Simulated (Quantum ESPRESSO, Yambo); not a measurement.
# WO2 (2H monolayer): Bethe-Salpeter spectra with Yambo, part 2 of 4

Wanted: excitons and ε₂ of WO2 (2H monolayer).

Quantum ESPRESSO 7.5 and Yambo 5.3.0; PBE and many-body steps on it, plane waves. Known limits of the many-body steps: not at the basis limit; no spin-orbit coupling; bindings not settled in the k mesh.

So far. Step 4 (Screening and self-energy, 9×9×1 mesh, 84 bands …): The gap on the mesh goes from 1.37 eV to 2.70 eV, a correction of +1.33 eV. Step 5 (Excitons): The lowest state lies at 2.358 eV, 1.003 eV under the direct gap.

## (6) Levels from G0W0

This step: Bethe-Salpeter equation on PBE with G0W0 levels, plane waves, norm-conserving pseudopotentials.

Input file bse3.in:

```
optics
bss
bse
em1s
dipoles
rim_cut
rim_w
RandQpts= 3000000
RandGvec= 100 RL
CUTGeo= "slab z"
RandGvecW= 9 RL
Chimod= "HARTREE"
BSKmod= "SEX"
BSEmod= "resonant"
BSSmod= "d"
BSENGexx= 30 Ry
BSENGBlk= 6 Ry
% BSEQptR
 1 | 1 |
%
% BSEBands
 12 | 18 |
%
% BEnRange
 0 | 7 | eV
%
% BDmRange
 0.1 | 0.1 | eV
%
BEnSteps= 141
% BLongDir
 1 | 0 | 0 |
%
% BndsRnXs
 1 | 46 |
%
NGsBlkXs= 6 Ry
% LongDrXs
 1 | 1 | 0 |
%
KfnQPdb= "E < ./gw1/ndb.QP"
WRbsWF
```

Run with:

```sh
$ OMP_NUM_THREADS=1 mpirun -n 4 yambo -F bse3.in -J bse3,bse2_W -C bse3 > bse3.log
```

The program printed:

```text
 Yambo, version 5.3.0

 [02] CORE Variables Setup
 =========================

  [... cell, symmetries and grids as in the set-up ...]

  [02.05] Energies & Occupations
  ==============================

  [X] === General ===
  [X] Electronic Temperature                        :  0.000000  0.000000 [eV K]
  [X] Bosonic    Temperature                        :  0.000000  0.000000 [eV K]
  [X] Finite Temperature mode                       : no
  [X] El. density                                   :  0.24923E+24 [cm-3]
  [X] Fermi Level                                   :  0.051032 [eV]

  [X] === Gaps and Widths ===
  [X] Conduction Band Min                           :  1.365551 [eV]
  [X] Valence Band Max                              :  0.000000 [eV]
  [X] Filled Bands                                  :  13
  [X] Empty Bands                                   :   14   84
  [X] Direct Gap                                    :  1.895810 [eV]
  [X] Direct Gap localized at k                     :  1
  [X] Indirect Gap                                  :  1.365551 [eV]
  [X] Indirect Gap between kpts                     :   1  12
  [X] Last valence band width                       :  2.213142 [eV]
  [X] 1st conduction band width                     :  1.799583 [eV]

 [03] Transferred momenta grid and indexing
 ==========================================

 IBZ Q-points                                      :  12
 BZ  Q-points                                      :   81

 K/Q-points units:
 rlu = crystal or reduced units; cc = cartesian coordinates; iku = interal k-units

 Q [ 1]         [rlu]:  0.000000  0.000000  0.000000
 Q [ 2]         [rlu]: -0.28403E-17  0.11111       0.0000
 Q [ 3]         [rlu]: -0.56806E-17  0.22222       0.0000
[...]
[K+QP] Fermi Level                                :  0.233828 [eV]

  [K+QP] === Gaps and Widths ===
  [K+QP] Conduction Band Min                        :  2.699152 [eV]
  [K+QP] Valence Band Max                           :  0.000000 [eV]
  [K+QP] Filled Bands                               :  13
  [K+QP] Empty Bands                                :   14   84
  [K+QP] Direct Gap                                 :  3.361612 [eV]
  [K+QP] Direct Gap localized at k                  :  1
  [K+QP] Indirect Gap                               :  2.699152 [eV]
  [K+QP] Indirect Gap between kpts                  :   1  12
  [K+QP] Last valence band width                    :  2.385881 [eV]
  [K+QP] 1st conduction band width                  :  1.995867 [eV]

  [coarse-grid] Minimum Bare Gap        [ev]:  1.365551
  [coarse-grid] Minimum Gap Correction  [ev]:  1.333601

  Eqp @ K [ 1]
  -76.03011 -40.35372 -39.79313 -39.79313 -21.47183 -19.47993  -8.66201  -6.40593
  -6.405929 -4.969053 -4.969053 -3.984227  0.000000  3.361612  3.361594  3.745980
    4.48335   4.48324   7.33509   7.58126   8.85410   9.94659  12.10858  12.72143
[...]
Eqp @ K [ 2]
[...]
Eqp @ K [ 3]
[...]
Eqp @ K [ 8]
[...]
Eqp @ K [ 9]
[...]
6.77604  13.97917  14.10658  14.25238  14.36301  14.92952  15.25010  15.53626
   15.94718  16.30922  16.41001  16.88578  16.93433  17.14070  18.89609  18.92830

 [07] Dipoles
 ============

  [07.01] Setup: observables and procedures
  =========================================

  [WARNING] [r,Vnl^pseudo] included in position and velocity dipoles.

  [WARNING] In case H contains other non local terms, these are neglected

 [08] Static Dielectric Matrix
 =============================

    [09.01.05.03] Main kernel loop
    ==============================

    [09.01.05.04] Wave-Function Phases
    ==================================

    [BSE] WF phases found       :  85.91270 [o/o]

   [09.01.06] BSE solver(s) @q1
   ============================

   [09.01.07] Diago Solver @q1
   ===========================

 [12] Game Over & Game summary
```

This step gave:

| Quantity | Value |
| --- | --- |
| transitions in the window | 810 |
| direct gap of the transition levels | 3.362 eV |
| lowest state | 2.357 eV |
| first strong exciton (over a fiftieth of the strongest listed) | 2.357 eV |
| binding of the lowest state below the direct gap | 1.005 eV |

The lowest state lies at 2.357 eV, 1.005 eV under the direct gap.

The Im polarisability of the sheet has structure finer than the step of the table below, so its rows give means over 0.25 eV, whole bins alone (the curve runs from 0 to 7 eV). Peaks (eV: height): BSE 2.350: 9.83, 2.800: 10.9, 3.400: 10.4, 3.750: 8.32, 4.250: 23.5, 4.950: 16.4, 5.450: 9.79; no electron-hole interaction 3.350: 4.84, 3.850: 11.7, 4.350: 7.47, 4.750: 6.93, 5.350: 18.4, 5.950: 12.8, 6.400: 14.2.

Sheet polarisability (bohr); field along x; broadening 0.1 eV; transition window only. Limits: finite bands, cutoff and mesh; no spin-orbit coupling; exciton not shown settled in the k mesh. Im polarisability of the sheet against photon energy; means over each step:

```csv
photon energy (eV),BSE,no electron-hole interaction
0.25,0.0863,0.0446
0.50,0.103,0.0500
0.75,0.125,0.0565
1.00,0.157,0.0645
1.25,0.207,0.0745
1.50,0.293,0.0875
1.75,0.477,0.105
2.00,1.08,0.129
2.25,5.38,0.165
2.50,5.30,0.223
2.75,7.66,0.337
3.00,4.72,0.663
3.25,5.89,2.71
3.50,6.53,3.13
3.75,6.59,6.96
4.00,5.92,7.79
4.25,18.1,5.08
4.50,7.20,4.49
4.75,6.68,5.48
5.00,12.4,4.85
5.25,7.32,13.5
5.50,7.97,8.87
5.75,4.58,5.10
6.00,2.78,10.5
6.25,4.02,9.37
6.50,5.42,11.6
6.75,2.34,5.86
```

## (7) Triplet (no exchange term)

This step: Bethe-Salpeter equation on PBE with a scissors shift, plane waves, norm-conserving pseudopotentials.

bse4.in, as its differences from bse3.in of step 6:

```diff
@@ -15,3 +15,3 @@
 BSSmod= "d"
-BSENGexx= 30 Ry
+BSENGexx= 1 RL
 BSENGBlk= 6 Ry
@@ -40,3 +40,5 @@
 %
-KfnQPdb= "E < ./gw1/ndb.QP"
+% KfnQP_E
+ 1.466 | 1.0 | 1.0 |
+%
 WRbsWF
```

Run with:

```sh
$ OMP_NUM_THREADS=1 mpirun -n 4 yambo -F bse4.in -J bse4,bse2_W -C bse4 > bse4.log
```

The program printed:

```text
 Yambo, version 5.3.0

 [02] CORE Variables Setup
 =========================

  [... cell, symmetries and grids as in the set-up ...]

  [02.05] Energies & Occupations
  ==============================

  [X] === General ===
  [X] Electronic Temperature                        :  0.000000  0.000000 [eV K]
  [X] Bosonic    Temperature                        :  0.000000  0.000000 [eV K]
  [X] Finite Temperature mode                       : no
  [X] El. density                                   :  0.24923E+24 [cm-3]
  [X] Fermi Level                                   :  0.051032 [eV]

  [X] === Gaps and Widths ===
  [X] Conduction Band Min                           :  1.365551 [eV]
  [X] Valence Band Max                              :  0.000000 [eV]
  [X] Filled Bands                                  :  13
  [X] Empty Bands                                   :   14   84
  [X] Direct Gap                                    :  1.895810 [eV]
  [X] Direct Gap localized at k                     :  1
  [X] Indirect Gap                                  :  1.365551 [eV]
  [X] Indirect Gap between kpts                     :   1  12
  [X] Last valence band width                       :  2.213142 [eV]
  [X] 1st conduction band width                     :  1.799583 [eV]

 [03] Transferred momenta grid and indexing
 ==========================================

 IBZ Q-points                                      :  12
 BZ  Q-points                                      :   81

 K/Q-points units:
 rlu = crystal or reduced units; cc = cartesian coordinates; iku = interal k-units

 Q [ 1]         [rlu]:  0.000000  0.000000  0.000000
 Q [ 2]         [rlu]: -0.28403E-17  0.11111       0.0000
 Q [ 3]         [rlu]: -0.56806E-17  0.22222       0.0000
[...]
[K+QP] Fermi Level                                :  0.000000 [eV]

  [K+QP] === Gaps and Widths ===
  [K+QP] Conduction Band Min                        :  2.831551 [eV]
  [K+QP] Valence Band Max                           :  0.000000 [eV]
  [K+QP] Filled Bands                               :  13
  [K+QP] Empty Bands                                :   14   84
  [K+QP] Direct Gap                                 :  3.361810 [eV]
  [K+QP] Direct Gap localized at k                  :  1
  [K+QP] Indirect Gap                               :  2.831551 [eV]
  [K+QP] Indirect Gap between kpts                  :   1  12
  [K+QP] Last valence band width                    :  2.213142 [eV]
  [K+QP] 1st conduction band width                  :  1.799583 [eV]

  [coarse-grid] Minimum Bare Gap        [ev]:  1.365551
  [coarse-grid] Minimum Gap Correction  [ev]:  1.466000

  Eqp @ K [ 1]
  -75.57760 -39.90122 -39.34062 -39.34062 -21.01933 -19.02742  -8.20951  -5.95342
  -5.953421 -4.516545 -4.516545 -3.531719  0.000000  3.361810  3.361810  4.318598
    4.38961   4.38961   7.24147   7.48764   8.76048   9.85297  12.01496  12.62781
[...]
Eqp @ K [ 2]
[...]
Eqp @ K [ 3]
[...]
Eqp @ K [ 8]
[...]
Eqp @ K [ 9]
[...]
6.50305  13.81234  13.93975  14.08555  14.19618  14.76268  15.08327  15.36942
   15.78035  16.14238  16.24317  16.71894  16.76750  16.97386  18.72925  18.76146

 [07] Dipoles
 ============

  [07.01] Setup: observables and procedures
  =========================================

  [WARNING] [r,Vnl^pseudo] included in position and velocity dipoles.

  [WARNING] In case H contains other non local terms, these are neglected

 [08] Static Dielectric Matrix
 =============================

    [09.01.05.03] Main kernel loop
    ==============================

    [09.01.05.04] Wave-Function Phases
    ==================================

    [BSE] WF phases found       :  85.91270 [o/o]

   [09.01.06] BSE solver(s) @q1
   ============================

   [09.01.07] Diago Solver @q1
   ===========================

 [12] Game Over & Game summary
```

The lowest triplet lies at 2.318 eV; without spin-orbit coupling triplets are dark, so no spectrum is read.

## (8) Beyond Tamm-Dancoff

bse5.in, as its differences from bse4.in of step 7:

```diff
@@ -13,5 +13,5 @@
 BSKmod= "SEX"
-BSEmod= "resonant"
+BSEmod= "coupling"
 BSSmod= "d"
-BSENGexx= 1 RL
+BSENGexx= 30 Ry
 BSENGBlk= 6 Ry
```

Run with:

```sh
$ OMP_NUM_THREADS=1 mpirun -n 4 yambo -F bse5.in -J bse5,bse2_W -C bse5 > bse5.log
```

The program printed:

```text
 Yambo, version 5.3.0

 [02] CORE Variables Setup
 =========================

  [... cell, symmetries and grids as in the set-up ...]

  [02.05] Energies & Occupations
  ==============================

  [X] === General ===
  [X] Electronic Temperature                        :  0.000000  0.000000 [eV K]
  [X] Bosonic    Temperature                        :  0.000000  0.000000 [eV K]
  [X] Finite Temperature mode                       : no
  [X] El. density                                   :  0.24923E+24 [cm-3]
[...]
=========================================

  [WARNING] [r,Vnl^pseudo] included in position and velocity dipoles.

  [WARNING] In case H contains other non local terms, these are neglected

 [08] Static Dielectric Matrix
 =============================

    [09.01.05.03] Main kernel loop
    ==============================

    [09.01.05.04] Wave-Function Phases
    ==================================

    [BSE] WF phases found       :  85.91270 [o/o]

   [09.01.06] BSE solver(s) @q1
   ============================

   [09.01.07] Diago Solver @q1
   ===========================

   [WARNING] Parallel non-herm diag not yet implemented. Switching to LK

 [12] Game Over & Game summary
```

Numbers from this step:

```
transitions in the window                                      : 810
direct gap of the transition levels                            : 3.362 eV
lowest state                                                   : 2.356 eV
first strong exciton (over a fiftieth of the strongest listed) : 2.356 eV
binding of the lowest state below the direct gap               : 1.006 eV
```

The lowest state lies at 2.356 eV, 1.006 eV under the direct gap.

The Im polarisability of the sheet has structure finer than the step of the table below, so its rows give means over 0.2 eV, whole bins alone (the curve runs from 0 to 7 eV). Peaks (eV: height): BSE 2.35: 9.05, 2.80: 9.88, 3.45: 11.2, 4.20: 22.2, 4.80: 13.6, 6.15: 6.83; no electron-hole interaction 3.35: 4.81, 3.85: 10.8, 4.45: 7.73, 5.30: 18.1, 5.85: 11.6, 6.15: 17.2.

Sheet polarisability (bohr); field along x; broadening 0.1 eV; transition window only. Limits: finite bands, cutoff and mesh; no spin-orbit coupling; exciton not shown settled in the k mesh. Table of Im polarisability of the sheet by photon energy; means over each step:

| photon energy (eV) | BSE | no electron-hole interaction |
| --- | --- | --- |
| 0.2 | 0.0168 | 0.00682 |
| 0.4 | 0.0345 | 0.0138 |
| 0.6 | 0.0541 | 0.0211 |
| 0.8 | 0.0773 | 0.0290 |
| 1.0 | 0.106 | 0.0377 |
| 1.2 | 0.145 | 0.0475 |
| 1.4 | 0.201 | 0.0589 |
| 1.6 | 0.293 | 0.0724 |
| 1.8 | 0.470 | 0.0891 |
| 2.0 | 0.942 | 0.110 |
| 2.2 | 3.36 | 0.139 |
| 2.4 | 6.95 | 0.179 |
| 2.6 | 3.65 | 0.242 |
| 2.8 | 8.13 | 0.355 |
| 3.0 | 4.30 | 0.626 |
| 3.2 | 3.24 | 1.85 |
| 3.4 | 8.49 | 3.91 |
| 3.6 | 7.98 | 2.76 |
| 3.8 | 6.15 | 8.10 |
| 4.0 | 7.84 | 7.98 |
| 4.2 | 18.3 | 3.86 |
| 4.4 | 8.10 | 6.43 |
| 4.6 | 7.72 | 6.34 |
| 4.8 | 12.4 | 5.04 |
| 5.0 | 7.46 | 7.11 |
| 5.2 | 7.97 | 13.0 |
| 5.4 | 4.43 | 11.5 |
| 5.6 | 3.50 | 6.91 |
| 5.8 | 2.22 | 11.0 |
| 6.0 | 4.48 | 9.83 |
| 6.2 | 5.78 | 15.0 |
| 6.4 | 2.61 | 7.59 |
| 6.6 | 1.90 | 5.49 |
| 6.8 | 1.70 | 2.69 |

## (9) Finite momentum (q 2)

bse6.in, as its differences from bse5.in of step 8:

```diff
@@ -13,3 +13,3 @@
 BSKmod= "SEX"
-BSEmod= "coupling"
+BSEmod= "resonant"
 BSSmod= "d"
@@ -18,3 +18,3 @@
 % BSEQptR
- 1 | 1 |
+ 2 | 2 |
 %
@@ -24,3 +24,3 @@
 % BEnRange
- 0 | 7 | eV
+ 0 | 6 | eV
 %
@@ -29,3 +29,3 @@
 %
-BEnSteps= 141
+BEnSteps= 121
 % BLongDir
```

Run with:

```sh
$ OMP_NUM_THREADS=1 mpirun -n 4 yambo -F bse6.in -J bse6,bse2_W -C bse6 > bse6.log
```

The program printed:

```text
 Yambo, version 5.3.0

 [02] CORE Variables Setup
 =========================

  [... cell, symmetries and grids as in the set-up ...]

  [02.05] Energies & Occupations
  ==============================

  [X] === General ===
  [X] Electronic Temperature                        :  0.000000  0.000000 [eV K]
  [X] Bosonic    Temperature                        :  0.000000  0.000000 [eV K]
  [X] Finite Temperature mode                       : no
  [X] El. density                                   :  0.24923E+24 [cm-3]
[...]
[07] Dipoles
 ============

  [07.01] Setup: observables and procedures
  =========================================

  [WARNING] [r,Vnl^pseudo] included in position and velocity dipoles.

  [WARNING] In case H contains other non local terms, these are neglected

 [08] Static Dielectric Matrix
 =============================

    [09.01.05.03] Main kernel loop
    ==============================

    [09.01.05.04] Wave-Function Phases
    ==================================

    [BSE] WF phases found       :  85.91270 [o/o]

   [09.01.06] BSE solver(s) @q2
   ============================

   [09.01.07] Diago Solver @q2
   ===========================

 [12] Game Over & Game summary
```

Numbers from this step:

| Property | Result |
| --- | --- |
| transitions in the window | 810 |
| lowest state | 2.421 eV |
| first strong exciton (over a fiftieth of the strongest listed) | 2.647 eV |

The lowest state lies at 2.421 eV.

## (10) Finite momentum (q 3)

bse7.in, as its differences from bse6.in of step 9:

```diff
@@ -18,3 +18,3 @@
 % BSEQptR
- 2 | 2 |
+ 3 | 3 |
 %
```

Run with:

```sh
$ OMP_NUM_THREADS=1 mpirun -n 4 yambo -F bse7.in -J bse7,bse2_W -C bse7 > bse7.log
```

The program printed:

```text
 Yambo, version 5.3.0

 [02] CORE Variables Setup
 =========================

  [... cell, symmetries and grids as in the set-up ...]

  [02.05] Energies & Occupations
  ==============================

  [X] === General ===
  [X] Electronic Temperature                        :  0.000000  0.000000 [eV K]
  [X] Bosonic    Temperature                        :  0.000000  0.000000 [eV K]
  [X] Finite Temperature mode                       : no
  [X] El. density                                   :  0.24923E+24 [cm-3]
[...]
[07] Dipoles
 ============

  [07.01] Setup: observables and procedures
  =========================================

  [WARNING] [r,Vnl^pseudo] included in position and velocity dipoles.

  [WARNING] In case H contains other non local terms, these are neglected

 [08] Static Dielectric Matrix
 =============================

    [09.01.05.03] Main kernel loop
    ==============================

    [09.01.05.04] Wave-Function Phases
    ==================================

    [BSE] WF phases found       :  85.91270 [o/o]

   [09.01.06] BSE solver(s) @q3
   ============================

   [09.01.07] Diago Solver @q3
   ===========================

 [12] Game Over & Game summary
```

This step gave:

```
transitions in the window                                      : 810
lowest state                                                   : 2.677 eV
first strong exciton (over a fiftieth of the strongest listed) : 3.005 eV
```

The lowest state lies at 2.677 eV.

## (11) RPA with local fields (no direct term)

Input file bse8.in:

```
optics
bss
bse
em1s
dipoles
rim_cut
rim_w
RandQpts= 3000000
RandGvec= 100 RL
CUTGeo= "slab z"
RandGvecW= 9 RL
Chimod= "HARTREE"
BSKmod= "HARTREE"
BSEmod= "resonant"
BSSmod= "h"
BSENGexx= 30 Ry
BSENGBlk= 6 Ry
% BSEQptR
 1 | 1 |
%
% BSEBands
 12 | 18 |
%
% BEnRange
 0 | 8 | eV
%
% BDmRange
 0.1 | 0.1 | eV
%
BEnSteps= 161
% BLongDir
 1 | 0 | 0 |
%
% BndsRnXs
 1 | 46 |
%
NGsBlkXs= 6 Ry
% LongDrXs
 1 | 1 | 0 |
%
% KfnQP_E
 1.466 | 1.0 | 1.0 |
%
BSHayTrs= -0.02
```

Run with:

```sh
$ OMP_NUM_THREADS=1 mpirun -n 4 yambo -F bse8.in -J bse8,bse2_W -C bse8 > bse8.log
```

The program printed:

```text
 Yambo, version 5.3.0

 [02] CORE Variables Setup
 =========================

  [... cell, symmetries and grids as in the set-up ...]

  [02.05] Energies & Occupations
  ==============================

  [X] === General ===
  [X] Electronic Temperature                        :  0.000000  0.000000 [eV K]
  [X] Bosonic    Temperature                        :  0.000000  0.000000 [eV K]
  [X] Finite Temperature mode                       : no
  [X] El. density                                   :  0.24923E+24 [cm-3]
[...]
Found compatible q grid: 2D
    q_min[ 1 ]:  0.11111      0.10465E-11   0.0000     [rlu]
     0.111111  0.055556  0.000000 [iku]
    q_min[ 2 ]:  0.28403E-17  0.11111       0.0000     [rlu]
     0.28403E-17  0.11111       0.0000     [iku]
    G-vectors :   9

    [09.01.05.02] Main kernel loop
    ==============================

   [09.01.06] BSE solver(s) @q1
   ============================

   [09.01.07] Haydock Solver in the optics basis @q1 using the hermitian scheme
   ============================================================================

   Accuracy (requested)      : -0.020000 [o/o]
   Iterations                :   69

 [12] Game Over & Game summary
```

This step gave:

* transitions in the window: 810
* direct gap of the transition levels: 3.362 eV

[end of part 2 of 4]

[Paths, hosts, dates, memory and timing lines, banners, echoed tables and standing remarks are left out of the program output.]

[Logs are printed without paths, hosts, clocks, repeated set-up lines and the standing remarks that a program may print on its own settings, such as how far it seeks lower states.]

[Runs of the session that timed out or met a known fault of the program may be left out.]

[Hosts, paths, dates, database ids (printed as entryN), source tags and the programs' standing remarks are cut or masked in the printed files.]
